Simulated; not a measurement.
A hypothetical structure for CaCo3. The structure is hexagonal, space group P6_3/mmc (No. 194). The conventional cell has a = 6.178 Å, b = 6.178 Å, c = 3.937 Å, α = 90.00°, β = 90.00°, γ = 120.00°. Nearest to Co lie 6 Co at 2.33 to 2.38 Å and 4 Ca at 2.97 to 3.12 Å. Nearest to Ca lie 12 Co at 2.97 to 3.12 Å. Farther neighbours are not listed. The calculation used DFT, PBEsol, plane-wave PAW, files of the set soft_1, scalar-relativistic, ferromagnetic start, cell and ions relaxed at zero pressure; PAW set soft_1 (and 1 further level or step), with cutoff 420 eV, 6×6×6 k-mesh, Fermi-Dirac occupations, smearing width 0.05 eV, collinear spin, PAW set soft 1, starting moments 2 2 2 2 2 2 0 0 μB in one of its runs. The space group, relaxed is P6_3/mmc, the conventional cell is a = 6.178, b = 6.178, c = 3.937 Å; α = 90.0°, β = 90.0°, γ = 120.0° and the volume per atom is 16.27 Å³ (guess 16.08). The total moment is 9.35 μB in the cell of 8 atoms. It took 2 runs, 2.6 min in all on 4 threads of Intel Xeon Platinum 8488C (Sapphire Rapids), shared host (the runs of this entry). CaCo3 relaxes to P6_3/mmc with a = 6.178, b = 6.178 and c = 3.937 Å. The guessed volume was near the relaxed one. The run is spin-polarised, with a total moment of 9.35 μB a cell (absolute 10.70). Bands cross the Fermi level, so it is a metal or semimetal at this level.

```xyz
8
Lattice="6.1781 0.0000 0.0000 -3.0891 5.3504 0.0000 0.0000 0.0000 3.9373" Properties=species:S:1:pos:R:3 pbc="T T T"
Co    1.1638    0.6719    2.9530
Co    5.0143    0.6719    2.9530
Co    3.0891    4.0066    2.9530
Co    1.9253    4.6785    0.9843
Co   -1.9253    4.6785    0.9843
Co    0.0000    1.3439    0.9843
Ca    3.0891    1.7835    0.9843
Ca    0.0000    3.5670    2.9530
```

[Logs are printed without paths, hosts, clocks, repeated set-up lines and the standing remarks that a program may print on its own settings, such as how far it seeks lower states.]

[Hosts, paths, dates, database ids (printed as entryN), source tags and the programs' standing remarks are cut or masked in the printed files.]
